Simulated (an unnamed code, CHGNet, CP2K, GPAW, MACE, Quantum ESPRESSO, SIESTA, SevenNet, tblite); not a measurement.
# BeSe(110)/BP(110) interface (50 atoms) in CP2K

Wanted: CP2K inputs and outputs for BeSe(110)/BP(110) interface (50 atoms), checked against a plane-wave reference.

Main program and level: CP2K 2026.2; the method is named at each step.

## Step 1: The starting structure

The cell holds 50 atoms: 9 Be, 9 Se, 16 B and 16 P. Cell: a = 6.294 Å, b = 8.901 Å, c = 13.071 Å, α = 90.0°, β = 90.0°, γ = 90.0°. Zinc-blende BeSe(110), 3 repeat layers, 3 surface cells, strained +0.00 and -0.00 %; zinc-blende BP(110), 4 layers, 4 cells, -1.93 and -1.93 %; outer planes 2.26 Å apart and 2.29 Å at the second interface of the periodic stack; not relaxed, displaced by a Gaussian of 0.02 Å. Then every atom was moved at random, 0.03 Å r.m.s. a Cartesian component. Regions: BeSe, 18 atoms (9 Be and 9 Se); BP, 32 atoms (16 B and 16 P). The structure's axis is c.

The yardstick, on the same geometry:

- method: Kohn-Sham DFT, PBE, SSSP efficiency 1.3.0 pseudopotentials, plane waves (Quantum ESPRESSO 7.5); sssp-pbe-1.3.0-efficiency, cutoffs 45/360 Ry, Γ point
- r.m.s. force component: 0.9546 eV/Å
- longest force: 3.843 eV/Å
- pressure: 2.19 GPa
- time: 1.7 min on 2 MPI ranks of Intel Xeon Platinum 8559C (Emerald Rapids), shared host
- CPU time: 3.4 min

## Step 2: PBE, DZVP-MOLOPT-SR, 600/50 Ry, diagonalisation

Method: Kohn-Sham DFT, PBE, GTH-PBE pseudopotentials, Gaussian and plane waves, DZVP-MOLOPT-SR-GTH, diagonalisation.

Input file input.inp:

```
&GLOBAL
  PROJECT cell
  RUN_TYPE ENERGY_FORCE
  PRINT_LEVEL LOW
&END GLOBAL
&FORCE_EVAL
  METHOD QS
  STRESS_TENSOR ANALYTICAL
  &DFT
    BASIS_SET_FILE_NAME BASIS_MOLOPT
    POTENTIAL_FILE_NAME GTH_POTENTIALS
    &MGRID
      CUTOFF 600
      REL_CUTOFF 50
      NGRIDS 5
    &END MGRID
    &QS
      EPS_DEFAULT 1.0E-12
    &END QS
    &SCF
      SCF_GUESS ATOMIC
      EPS_SCF 5.0E-06
      MAX_SCF 200
      ADDED_MOS 23
      &DIAGONALIZATION
        ALGORITHM STANDARD
      &END DIAGONALIZATION
      &SMEAR ON
        METHOD FERMI_DIRAC
        ELECTRONIC_TEMPERATURE [K] 580
      &END SMEAR
      &MIXING
        METHOD BROYDEN_MIXING
        ALPHA 0.15
        NBROYDEN 12
      &END MIXING
      &PRINT
        &RESTART OFF
        &END RESTART
      &END PRINT
    &END SCF
    &XC
      &XC_FUNCTIONAL PBE
      &END XC_FUNCTIONAL
    &END XC
    &PRINT
      &MULLIKEN ON
      &END MULLIKEN
      &HIRSHFELD ON
        SHAPE_FUNCTION DENSITY
      &END HIRSHFELD
      &MO ON
        EIGENVALUES T
        OCCUPATION_NUMBERS T
        MO_INDEX_RANGE 98 121
        &EACH
          QS_SCF 0
        &END EACH
        ADD_LAST NUMERIC
      &END MO
    &END PRINT
  &END DFT
  &SUBSYS
    &CELL
      A 6.29400 0.00000 0.00000
      B 0.00000 8.90100 0.00000
      C 0.00000 0.00000 13.07122
    &END CELL
    &TOPOLOGY
      COORD_FILE_NAME structure.xyz
      COORD_FILE_FORMAT XYZ
    &END TOPOLOGY
    &KIND Be
      BASIS_SET DZVP-MOLOPT-SR-GTH-q4
      POTENTIAL GTH-PBE-q4
    &END KIND
    &KIND Se
      BASIS_SET DZVP-MOLOPT-SR-GTH-q6
      POTENTIAL GTH-PBE-q6
    &END KIND
    &KIND B
      BASIS_SET DZVP-MOLOPT-SR-GTH-q3
      POTENTIAL GTH-PBE-q3
    &END KIND
    &KIND P
      BASIS_SET DZVP-MOLOPT-SR-GTH-q5
      POTENTIAL GTH-PBE-q5
    &END KIND
  &END SUBSYS
  &PRINT
    &FORCES ON
    &END FORCES
    &STRESS_TENSOR ON
    &END STRESS_TENSOR
  &END PRINT
&END FORCE_EVAL
```

Input file structure.xyz:

```xyz
50

Be 4.24046 5.92299 0.01176
Se 2.10333 5.16035 13.02429
Be 1.05443 5.92237 1.84343
Se 5.26676 5.15688 1.82304
Be 4.17494 5.93020 3.62583
Se 2.08999 5.19169 3.58949
Be 2.18641 3.01468 13.07109
Se 0.00151 2.21039 0.04993
Be 5.24158 3.00311 1.72802
Se 3.18948 2.18146 1.86513
Be 2.11063 3.01940 3.63903
Se 6.28519 2.20237 3.66582
Be 6.25189 0.06667 13.02390
Se 4.25009 8.18883 13.01580
Be 3.12176 8.87065 1.83154
Se 1.06004 8.12305 1.77507
Be 6.27298 8.86709 3.56034
Se 4.22397 8.12902 3.63040
B 6.13105 6.17738 5.89329
P 4.53357 0.60812 5.86310
B 4.57007 8.40050 7.49020
P 6.07742 7.32641 7.50066
B 6.06351 6.19465 9.20384
P 4.53155 0.63802 9.11430
B 4.55069 8.39053 10.75866
P 6.07661 7.28609 10.78493
B 3.02200 6.19590 5.87094
P 1.37555 0.58978 5.89721
B 1.41508 8.44206 7.50732
P 2.90833 7.34119 7.52392
B 3.01778 6.12798 9.18881
P 1.33905 0.65431 9.15378
B 1.44277 8.39720 10.83343
P 3.01552 7.31653 10.81016
B 6.08082 1.76071 5.83159
P 4.45452 5.03387 5.88153
B 4.53640 3.97261 7.44785
P 6.10619 2.81548 7.49347
B 6.14068 1.72902 9.12162
P 4.47510 5.04829 9.11940
B 4.49612 3.96602 10.78559
P 6.04696 2.81343 10.75722
B 2.91488 1.69057 5.89002
P 1.37763 5.04295 5.95290
B 1.35371 3.91119 7.56000
P 2.90575 2.81886 7.51216
B 2.94849 1.74638 9.11495
P 1.35692 5.09956 9.16515
B 1.35585 3.98008 10.80323
P 2.91658 2.87128 10.77278
```

Started as:

```
$ OMP_NUM_THREADS=2 cp2k.psmp -i input.inp > output.txt
```

Numbers of over 12 decimals in the logs are rounded to 6 here.

The program printed:

```text
CP2K| version string:                                       CP2K version 2026.2
 CP2K| Input file name                                                 input.inp
 GLOBAL| Basis set file name                                        BASIS_MOLOPT
 GLOBAL| Potential file name                                      GTH_POTENTIALS
 GLOBAL| Run type                                                   ENERGY_FORCE
 GLOBAL| Total number of message passing processes                             1
 GLOBAL| Number of threads for this process                                    2
 TOTAL NUMBERS AND MAXIMUM NUMBERS
  Total number of            - Atomic kinds:                                   4
                             - Atoms:                                         50
                             - Shell sets:                                    50
                             - Shells:                                       241
                             - Primitive Cartesian functions:                218
                             - Cartesian basis functions:                    628
                             - Spherical basis functions:                    587
  Maximum angular momentum of- Orbital basis functions:                        2
                             - Local part of the GTH pseudopotential:          6
                             - Non-local part of the GTH pseudopotential:      4
 SCF PARAMETERS         Density guess:                                    ATOMIC
                        max_scf:                                             200
                        eps_scf:                                        5.00E-06
                        added MOs                                        23    0
                        Mixing method:                            BROYDEN_MIXING
                                                charge density mixing in g-space
                        Smear method:                                FERMI_DIRAC
                        Electronic temperature [K]:                        580.0
                        Electronic temperature [a.u.]:                  1.84E-03
                        Accuracy threshold:                             1.00E-10
 Extrapolation method: initial_guess
 Number of electrons:                                                        218
 Number of occupied orbitals:                                                109
 Number of molecular orbitals:                                               132
 Number of orbital functions:                                                587
 Number of independent orbital functions:                                    587
 SCF WAVEFUNCTION OPTIMIZATION
  Step     Update method      Convergence         Total energy    Change
     1 NoMix/Diag. 0.15E+00     1.54583587      -372.8264688096 -3.73E+02
     2 Broy./Diag. 0.15E+00     0.13236396      -362.4825100112  1.03E+01
     3 Broy./Diag. 0.15E+00     0.51261290      -364.6987360064 -2.22E+00
     4 Broy./Diag. 0.15E+00     0.08666525      -365.2218699390 -5.23E-01
[...]
20 Broy./Diag. 0.15E+00     0.00000688      -367.4705926309 -1.16E-04
    21 Broy./Diag. 0.15E+00     0.00000449      -367.4706653332 -7.27E-05
  *** SCF run converged in    21 steps ***
  Electronic density on regular grids:       -217.9999999999        0.0000000001
  Core density on regular grids:              217.9999999996       -0.0000000004
  Total charge density on r-space grids:       -0.0000000003
  Total charge density g-space grids:          -0.0000000003
  Overlap energy of the core charge distribution:               3.54773e-07
  Self energy of the core charge distribution:               -663.567638
  Core Hamiltonian energy:                                    134.421569
  Hartree energy:                                             250.541991
  Exchange-correlation energy:                                -88.859377
  Electronic entropic energy:                                  -0.00721052
  Fermi energy:                                                 0.218805
  Total energy:                                              -367.470665
  Total energy (extrapolated to T->0):                       -367.467060
 MO| EIGENVALUES AND OCCUPATION NUMBERS
 MO|
 MO|  Index      Eigenvalue [a.u.]        Eigenvalue [eV]             Occupation
 MO|     98               0.150562               4.097002               2.000000
 MO|     99               0.152363               4.145997               2.000000
 MO|    100               0.157221               4.278198               2.000000
[...]
MO|    120               0.300500               8.177012               0.000000
 MO|    121               0.309315               8.416884               0.000000
 MO| Sum:                                                             218.000000
 MO| E(Fermi):            0.218805 a.u.          5.953982 eV
 !-----------------------------------------------------------------------------!
                     Mulliken Population Analysis
 #  Atom  Element  Kind  Atomic population                           Net charge
       1     Be       1          3.684633                              0.315367
       2     Se       2          6.170492                             -0.170492
       3     Be       1          3.732001                              0.267999
[...]
49     B        3          3.180644                             -0.180644
      50     P        4          4.896182                              0.103818
 # Total charge                            218.000000                  0.000000
 !-----------------------------------------------------------------------------!
 !-----------------------------------------------------------------------------!
                           Hirshfeld Charges
  #Atom  Element  Kind  Ref Charge     Population                    Net charge
      1       Be     1       4.000          3.898                         0.102
      2       Se     2       6.000          6.036                        -0.036
      3       Be     1       4.000          3.943                         0.057
[...]
49       B      3       3.000          3.041                        -0.041
     50       P      4       5.000          5.005                        -0.005
  Total Charge                                                           -0.000
 !-----------------------------------------------------------------------------!
 ENERGY| Total FORCE_EVAL ( QS ) energy [hartree]           -367.470724
 FORCES| Atomic forces [hartree/bohr]
 FORCES|   Atom     x               y               z               |f|
 FORCES|      1 -3.04037058E-03 -1.88022884E-04 -2.20418001E-02   2.22512956E-02
 FORCES|      2 -7.66385662E-03 -1.66000720E-03 -1.29039305E-02   1.50997267E-02
 FORCES|      3 -1.19662307E-02  6.05100201E-03 -1.30593607E-02   1.87176976E-02
[...]
FORCES|     49  7.28465463E-04 -2.05221442E-02 -2.39078090E-02   3.15162243E-02
 FORCES|     50  4.50827203E-03  1.48531471E-02  3.31576668E-02   3.66110825E-02
 FORCES| Sum     6.75874293E-04  1.06823419E-02 -2.46401297E-03
 FORCES| Total atomic force                                       1.09836512E-02
 STRESS| Analytical stress tensor [bar]
 STRESS|                        x                   y                   z
 STRESS|      x        9.55210733058E+04  -2.12905413272E+04  -1.12171702792E+03
 STRESS|      y       -2.12905413272E+04   1.60544243077E+04  -5.24783862698E+03
 STRESS|      z       -1.12171702792E+03  -5.24783862698E+03  -3.34730272014E+04
 STRESS| 1/3 Trace                                             2.60341568040E+04
```

Banners, paths, timers and routine set-up lines are dropped from the logs unmarked, and long logs keep their key lines alone; longer cuts are marked.

Compared with the plane-wave run:

```yaml
r_m_s_force_component: 0.9767 eV/Å
r_m_s_difference_of_force_components: 45.63 meV/Å
longest_difference_of_force_vectors: 178.7 meV/Å
force_difference_over_r_m_s_force: 4.78 %
slope_of_forces_against_the_reference_s: 1.022
correlation_of_force_components: 0.9991
pressure: 2.603 GPa
pressure_difference: 0.4131 GPa
```

Length of the force difference by element (eV/Å):

```
element  atoms   mean  most
      B     16  0.062  0.14
     Be      9  0.096  0.18
      P     16  0.066  0.15
     Se      9  0.053  0.11
```

The surroundings of Se14, which has 5 bonded neighbours where the commonest count for Se is 4, nearest first, numbered as they follow in the input and with coordinates relative to it.

```
atom      x      y      z  distance (Å)  bonds  Hirshfeld charge (e)     Fx     Fy  Fz (eV/Å)
Se14   0.00   0.00   0.00          0.00      5                  0.01   0.15   0.53       0.57
Be13   2.00   0.78   0.01          2.15      3                  0.07   1.13  -0.49      -0.24
 Be1  -0.01  -2.27   0.07          2.27      3                  0.10  -0.16  -0.01      -1.13
 B25   0.30   0.20  -2.26          2.29      4                 -0.07  -0.27  -0.59      -0.91
Be15  -1.13   0.68   1.89          2.30      4                  0.06  -0.18   0.62      -0.28
 P34  -1.23  -0.87  -2.21          2.67      4                  0.02  -1.19  -0.25      -1.61
 P26   1.83  -0.90  -2.23          3.02      3                  0.00   1.69   0.58       0.06
 B33  -2.81   0.21  -2.18          3.56      3                 -0.14  -1.68  -0.84      -0.59
 Se8   2.05   2.92   0.11          3.57      4                  0.01   0.94  -0.14      -0.34
```

Forces lie 4.8 % from the reference's.

The forces add up to 0.56 eV/Å instead of zero, usually a sign of too coarse a grid.

## Step 3: PBE, TZVP-UZH, 600/50 Ry, diagonalisation

Method: Kohn-Sham DFT, PBE, GTH-PBE pseudopotentials, Gaussian and plane waves, TZVP-MOLOPT (UZH set), diagonalisation.

Changes to input.inp since step 2:

```diff
@@ -9,4 +9,4 @@
   &DFT
-    BASIS_SET_FILE_NAME BASIS_MOLOPT
-    POTENTIAL_FILE_NAME GTH_POTENTIALS
+    BASIS_SET_FILE_NAME BASIS_MOLOPT_UZH
+    POTENTIAL_FILE_NAME POTENTIAL_UZH
     &MGRID
@@ -23,3 +23,3 @@
       MAX_SCF 200
-      ADDED_MOS 23
+      ADDED_MOS 22
       &DIAGONALIZATION
@@ -54,3 +54,3 @@
         OCCUPATION_NUMBERS T
-        MO_INDEX_RANGE 98 121
+        MO_INDEX_RANGE 89 112
         &EACH
@@ -68,12 +68,35 @@
     &END CELL
-    &TOPOLOGY
-      COORD_FILE_NAME structure.xyz
-      COORD_FILE_FORMAT XYZ
-    &END TOPOLOGY
+    &COORD
+      Be 4.24046 5.92299 0.01176
+      Se 2.10333 5.16035 13.02429
+      Be 1.05443 5.92237 1.84343
+      Se 5.26676 5.15688 1.82304
+      Be 4.17494 5.93020 3.62583
+      Se 2.08999 5.19169 3.58949
+      Be 2.18641 3.01468 13.07109
+      Se 0.00151 2.21039 0.04993
+      Be 5.24158 3.00311 1.72802
+      Se 3.18948 2.18146 1.86513
+      Be 2.11063 3.01940 3.63903
+      Se 6.28519 2.20237 3.66582
+      Be 6.25189 0.06667 13.02390
+      Se 4.25009 8.18883 13.01580
+      Be 3.12176 8.87065 1.83154
+      Se 1.06004 8.12305 1.77507
+      Be 6.27298 8.86709 3.56034
+      Se 4.22397 8.12902 3.63040
+      B 6.13105 6.17738 5.89329
+      P 4.53357 0.60812 5.86310
+[... 26 atom lines left out ...]
+      B 2.94849 1.74638 9.11495
+      P 1.35692 5.09956 9.16515
+      B 1.35585 3.98008 10.80323
+      P 2.91658 2.87128 10.77278
+    &END COORD
     &KIND Be
-      BASIS_SET DZVP-MOLOPT-SR-GTH-q4
-      POTENTIAL GTH-PBE-q4
+      BASIS_SET TZVP-MOLOPT-PBE-GTH-q2
+      POTENTIAL GTH-PBE-q2
     &END KIND
     &KIND Se
-      BASIS_SET DZVP-MOLOPT-SR-GTH-q6
+      BASIS_SET TZVP-MOLOPT-PBE-GTH-q6
       POTENTIAL GTH-PBE-q6
@@ -81,3 +104,3 @@
     &KIND B
-      BASIS_SET DZVP-MOLOPT-SR-GTH-q3
+      BASIS_SET TZVP-MOLOPT-PBE-GTH-q3
       POTENTIAL GTH-PBE-q3
@@ -85,3 +108,3 @@
     &KIND P
-      BASIS_SET DZVP-MOLOPT-SR-GTH-q5
+      BASIS_SET TZVP-MOLOPT-PBE-GTH-q5
       POTENTIAL GTH-PBE-q5
```

Started as:

```
$ OMP_NUM_THREADS=1 mpirun -np 4 cp2k.psmp -i input.inp > output.txt
```

The program printed:

```text
CP2K| version string:                                       CP2K version 2026.2
 CP2K| Input file name                                                 input.inp
 GLOBAL| Basis set file name                                    BASIS_MOLOPT_UZH
 GLOBAL| Potential file name                                       POTENTIAL_UZH
 GLOBAL| Run type                                                   ENERGY_FORCE
 GLOBAL| Total number of message passing processes                             4
 GLOBAL| Number of threads for this process                                    1
[... lines left out ...]
                        Smear method:                                FERMI_DIRAC
[... lines left out ...]
 Number of electrons:                                                        200
[... lines left out ...]
  Step     Update method    Convergence         Total energy    Change
[... lines left out ...]
  *** SCF run converged in    21 steps ***
[... lines left out ...]
  Fermi energy:                                                 0.208817
  Total energy:                                              -245.615328
  Total energy (extrapolated to T->0):                       -245.611793
[... lines left out ...]
 MO| E(Fermi):            0.208817 a.u.          5.682193 eV
[... lines left out ...]
     50       P      4       5.000          5.003                        -0.003
  Total Charge                                                           -0.000
 !-----------------------------------------------------------------------------!
 ENERGY| Total FORCE_EVAL ( QS ) energy [hartree]           -245.615388
 FORCES| Atomic forces [hartree/bohr]
 FORCES|   Atom     x               y               z               |f|
 FORCES|      1 -3.82135600E-03 -2.79875002E-03 -2.06830632E-02   2.12185029E-02
 FORCES|      2 -7.49081042E-03 -2.88688509E-03 -1.35708750E-02   1.57675298E-02
 FORCES|      3 -1.15474683E-02  4.06000378E-03 -1.14309165E-02   1.67479403E-02
[...]
FORCES|     49  9.31825437E-04 -2.07222474E-02 -2.40552815E-02   3.17637593E-02
 FORCES|     50  4.54054562E-03  1.51627114E-02  3.16613942E-02   3.53972916E-02
 FORCES| Sum     9.50087678E-06 -3.28716682E-06  7.91428389E-06
 FORCES| Total atomic force                                       1.27948433E-05
 STRESS| Analytical stress tensor [bar]
 STRESS|                        x                   y                   z
 STRESS|      x        8.91784211140E+04  -2.10054055269E+04  -9.76327467651E+02
 STRESS|      y       -2.10054055269E+04   1.19389416794E+04  -5.20323939055E+03
 STRESS|      z       -9.76327467651E+02  -5.20323939055E+03  -3.69689887569E+04
 STRESS| 1/3 Trace                                             2.13827913455E+04
```

Against the reference:

- r.m.s. force component: 0.9683 eV/Å
- r.m.s. difference of force components: 43.72 meV/Å
- longest difference of force vectors: 170.9 meV/Å
- force difference over r.m.s. force: 4.58 %
- slope of forces against the reference's: 1.013
- correlation of force components: 0.9991
- pressure: 2.138 GPa
- pressure difference: -0.052 GPa

Against the first run (4.8 %), the force difference from the reference is 4.6 %, with 751 basis functions against 587; this set comes with other potentials too, so the change isn't the basis's alone.

(Part 1 of 4 ends here.)

[Also dropped from logs without a mark: logging warnings of Python, and SIESTA's first energy breakdown and zero terms.]

[Logs are printed without paths, hosts, clocks, repeated set-up lines and the standing remarks that a program may print on its own settings, such as how far it seeks lower states.]

[Hosts, paths, dates, database ids (printed as entryN), source tags and the programs' standing remarks are cut or masked in the printed files.]
